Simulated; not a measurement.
## What other settings do to the phonons of Mg2As2Pb (built on the sites of a database entry of SrZn2As2)

Aim: a phonon run on Mg2As2Pb (built on the sites of a database entry of SrZn2As2) at the usual settings, then tests of other inputs against it.

Main program and level: unnamed code; DFT PBEsol, scalar-relativistic, plane waves, PAW.

This is a report of a sequence of runs, with most program output left out.

The structure was built from a prototype and need not be the compound's stable phase.

In doubt: the program warns that the response may not be converged on this k-mesh (step 2), which bears on the force constants and all frequencies.

## Step 1: Set-up

It takes space group P-3m1 (No. 164, trigonal). Conventional cell: a = 4.419 Å, b = 4.419 Å, c = 7.121 Å, α = 90.00°, β = 90.00°, γ = 120.00°. Nearest to Pb lie 6 As at 3.13 Å. Nearest to Mg lie 4 As at 2.66 to 2.72 Å. As has 4 Mg at 2.66 to 2.72 Å and 3 Pb at 3.13 Å nearest. Farther neighbours are not listed.

## Step 2: Modes at Γ

The cell comes from relaxations at this level that are not shown. The zone centre comes first: it holds the modes that light can see, as far as symmetry allows. The response to a homogeneous field gives the Born charges and the dielectric tensor.

input.yaml

```yaml
crystal:
  lattice:
    - [4.4186384889, 0.0, 0.0]
    - [-2.2093192444, 3.8266531816, 0.0]
    - [0.0, 0.0, 7.1205955064]
  atoms:
    - { symbol: Pb, position: [0.0, 0.0, 0.0] }
    - { symbol: Mg, position: [0.6666666667, 0.3333333333, 0.3622152797] }
    - { symbol: Mg, position: [0.3333333333, 0.6666666667, 0.6377847203] }
    - { symbol: As, position: [0.6666666667, 0.3333333333, 0.7445243467] }
    - { symbol: As, position: [0.3333333333, 0.6666666667, 0.2554756533] }
kpoints:
  mp_grid: { grid: [9, 9, 4] }
hamiltonian:
  xc: pbesol
scf:
  occupations: { method: fixed }
output:
  eigenvalues: true
phonons:
  method: dfpt
  dielectric: true
  rigid_motions: translations
```

Started as:

```bash
$ dft run input.yaml --threads 8 --pin off --max-ram 14336MiB --backend cpu --events-out ev --progress --plain --runs-dir out
```

It took 50 s on 8 threads of Intel Xeon 6975P-C (Granite Rapids), shared host; peak memory 2.7 GiB.

Numbers from this step:

* gap on the k-mesh: 0.3678 eV
* volume per atom: 24.08 Å³
* sum-rule residual before enforcement: 2.04e-4 eV/Å²
* miss of the charge sum rule: 0.004725 e
* estimated error of the dielectric tensor: 0.09438
* estimated error of the Born charges: 0.04146 e
* point group: -3m
* highest optical mode at the zone centre (no LO-TO term): 263.2 cm⁻¹
* lowest optical zone-centre mode: 56.36 cm⁻¹
* mean high-frequency dielectric constant: 19.53
* largest Born charge (third of the trace): -4.310 e
* mean static dielectric constant: 51.96
* top of the zone-centre spectrum with the field: 272.9 cm⁻¹

Without the LO-TO term. Patterns of degenerate modes are one choice out of their space. The modes at Γ (shares of kinetic energy by element, %):

```tsv
mode	frequency (cm⁻¹)	symmetry	Pb %	Mg %	As %
1	0.0	acoustic	51	12	37
2	0.0	acoustic	51	12	37
3	0.0	acoustic	51	12	37
4	56.4	Eu	49	10	41
5	56.4	Eu	49	10	41
6	95.2	A2u	45	1	54
7	107.0	Eg	0	17	83
8	107.0	Eg	0	17	83
9	146.1	A1g	0	7	93
10	217.4	A2u	4	87	9
11	226.7	A1g	0	93	7
12	241.8	Eu	0	78	22
13	241.8	Eu	0	78	22
14	263.2	Eg	0	83	17
15	263.2	Eg	0	83	17
```

Displacements in mode 4 (56.4 cm⁻¹), the largest set to 1:
```
Pb1  0.92  0.00  0.00
Mg2 -0.86  0.00  0.00
Mg3 -0.86  0.00  0.00
As4 -1.00  0.00  0.00
As5 -1.00  0.00  0.00
```

Displacements in mode 15 (263.2 cm⁻¹), the largest set to 1:
```
Pb1  0.00  0.00  0.00
Mg2  0.06  1.00  0.00
Mg3 -0.06 -1.00  0.00
As4  0.02  0.26  0.00
As5 -0.02 -0.26  0.00
```

Before it was imposed, the acoustic sum rule was missed by 2.0e-4 eV/Å² and the charge sum rule by 0.0047 e. Small misses are needed for a sound result but don't prove that mesh and cutoff are converged. The lowest optical mode is real, 56.4 cm⁻¹.

The log warns of the k mesh: “the force constants stand on the 9×9×4 k-mesh, whose period is 7.73 times the interband length at k = (0.0000, 0.0000, -0.5000), direct gap 0.368 eV, under 14: take them and everything formed from them as unconverged”.

## Step 3: The dispersion

Stability and thermal properties need the whole zone. Linear response on a 3×3×2 q mesh gives force constants as far as a supercell of that size would, and the tensors from the zone-centre run are typed in so that the long-range dipole term is interpolated apart.

input.yaml, the sections that differ from step 2:

```yaml
phonons:
  method: dfpt
  qmesh: [3, 3, 2]
  temperatures: { t_max: 1000, t_step: 50 }
  qpath:
    path:
      - [[0.0, 0.0, 0.0], [0.5, 0.0, 0.0], [0.33333333, 0.33333333, 0.0], [0.0, 0.0, 0.0], [0.0, 0.0, 0.5], [0.5, 0.0, 0.5], [0.33333333, 0.33333333, 0.5], [0.0, 0.0, 0.5]]
      - [[0.5, 0.0, 0.5], [0.5, 0.0, 0.0]]
      - [[0.33333333, 0.33333333, 0.5], [0.33333333, 0.33333333, 0.0]]
    npoints: 10
  non_analytic_term:
    high_frequency_dielectric_tensor: [[19.5968, 0.0, 0.0], [0.0, 19.5968, 0.0], [0.0, 0.0, 19.3939]]
    born_effective_charges:
      - { species: Pb, tensor: [[4.7346, 0.0, 0.0], [0.0, 4.7346, 0.0], [0.0, 0.0, 2.8875]] }
      - { species: Mg, tensor: [[2.0398, 0.0, 0.0], [0.0, 2.0398, 0.0], [0.0, 0.0, 2.6717]] }
      - { species: Mg, tensor: [[2.0398, 0.0, 0.0], [0.0, 2.0398, 0.0], [0.0, 0.0, 2.6717]] }
      - { species: As, tensor: [[-4.4071, 0.0, 0.0], [0.0, -4.4071, 0.0], [0.0, 0.0, -4.1154]] }
      - { species: As, tensor: [[-4.4071, 0.0, 0.0], [0.0, -4.4071, 0.0], [0.0, 0.0, -4.1154]] }
    source: "zone-centre run at this cell"
# crystal, kpoints, hamiltonian, scf, output: as in step 2
```

Elapsed: 2.7 min, on 8 threads; peak memory 2.4 GiB; 20 min of CPU time.

Numbers from this step:

```yaml
sum_rule_residual_before_enforcement: 8.76e-5 eV/Å²
lowest_frequency_on_the_path: 0 cm⁻¹
highest_frequency_on_the_path_or_at_a_solved_wavevector: 285.9 cm⁻¹
mean_frequency: 151.3 cm⁻¹
debye_temperature_second_moment: 319 K
logarithmic_mean_frequency: 126 cm⁻¹
lowest_mode_on_the_q_mesh_acoustic_modes_at_gamma_apart: 31.45 cm⁻¹
zero_point_energy_per_atom: 28.13 meV
heat_capacity_at_300_k: 23.61 J/(mol atoms K)
vibrational_entropy_at_300_k: 38.19 J/(mol atoms K)
edges_of_the_widest_gap_between_branches_on_path_and_mesh: 160.9, 196.6 cm⁻¹
```

Frequencies (cm⁻¹) solved at each irreducible wavevector; negative means imaginary. Frequencies by wavevector, by row:

```tsv
q in reciprocal lattice units	star	mode 1	mode 2	mode 3	mode 4	mode 13	mode 14	mode 15
0 0 0	1	0	0	0	56.4	241.8	263.2	263.2
0 0 -0.5	1	31.4	31.4	72.4	78.5	255.7	255.7	257.4
0 0.3333 0	6	40.7	48.1	62.8	75.1	257.6	264.2	274.3
0 0.3333 -0.5	6	41.9	44.5	53.7	64.2	259.1	265.2	285.9
0.3333 0.3333 0	2	52.3	54.6	54.6	78.8	265.2	266.4	266.4
0.3333 0.3333 -0.5	2	49.2	49.2	53.9	95	260.1	269.2	269.2
```

Symmetry leaves 6 wavevectors to solve. The lowest mode among them, the acoustic zeros apart, lies at q = (0, 0, -0.5) and is real, 31.4 cm⁻¹.

## Step 4: Test: Anderson mixing at beta 1.5

The change under test: Anderson mixing at beta 1.5. Strong mixing can keep the SCF from settling. Against the base run the input also has no typed dielectric and Born tensors, no q mesh and a cap on SCF iterations.

input.yaml, the sections that differ from step 3:

```yaml
scf:
  occupations: { method: fixed }
  max_iter: 80
  mixing: { algorithm: anderson, beta: 1.5, ndim: 1, preconditioner: none }
phonons:
  method: dfpt
# crystal, kpoints, hamiltonian, output: as in step 3
```

It took 0.02 s on 8 threads; peak memory 0.042 GiB.

The program refused the input before any cycle.

The program's message: “Error: invalid value for `scf.mixing.beta`: must be finite and in (0, 1]; got 1.5”

The fault put into the input: mixing far too strong.

## Step 5: Test: a typed displacement of 0.002 Å

The change under test: a typed displacement of 0.002 Å. A short step drowns in force noise and a long one picks up anharmonic terms. Against the base run the input also has finite displacements, to which this key belongs, in place of linear response, in the unit cell and no typed dielectric and Born tensors.

input.yaml: that of step 4 with these lines changed.

```diff
@@ -17,4 +17,2 @@
   occupations: { method: fixed }
-  max_iter: 80
-  mixing: { algorithm: anderson, beta: 1.5, ndim: 1, preconditioner: none }
 output:
@@ -22,2 +20,4 @@
 phonons:
-  method: dfpt
+  method: fd
+  supercell: [1, 1, 1]
+  amplitude: 0.002
```

Elapsed: 11 s, on 8 threads; peak memory 0.82 GiB; 78 s of CPU time.

Numbers from this step:

| Quantity | Value |
| --- | --- |
| sum-rule residual before enforcement | 7.02e-4 eV/Å² |

Without the LO-TO term. Patterns of degenerate modes are one choice out of their space. The modes at Γ (shares of kinetic energy by element, %):

(Unchanged from step 2.)

With finite displacements and a typed displacement of 0.002 Å in place of linear response, the modes at Γ move by less than 0.1 cm⁻¹.

## Step 6: Results

```yaml
highest_optical_mode_at_the_zone_centre_no_lo_to_term_base: 263 cm⁻¹
lowest_optical_zone_centre_mode_base: 56.4 cm⁻¹
highest_optical_mode_at_the_zone_centre_no_lo_to_term_a_typed_displacement_of_0p002_a: 263 cm⁻¹
lowest_optical_zone_centre_mode_a_typed_displacement_of_0p002_a: 56.4 cm⁻¹
```

In words: With Anderson mixing at beta 1.5 the run was refused at the start: mixing far too strong. With finite displacements and a typed displacement of 0.002 Å in place of linear response, the modes at Γ move by less than 0.1 cm⁻¹. With the field response the log warns that the k mesh is coarse for the force constants too, so the frequencies may not be converged. The program warns that the interpolation holds no quadrupole term, so branches close to Γ can be off in this crystal. Spin-orbit coupling is left out, which can matter for the heavy elements here. The starting cell was built on a prototype and not taken from a measurement, so the phase need not exist. These are harmonic frequencies at zero temperature: anharmonic shifts, linewidths and thermal expansion are left out.

[Logs are printed without paths, hosts, clocks, repeated set-up lines and the standing remarks that a program may print on its own settings, such as how far it seeks lower states.]

[Hosts, paths, dates, database ids (printed as entryN), source tags and the programs' standing remarks are cut or masked in the printed files.]
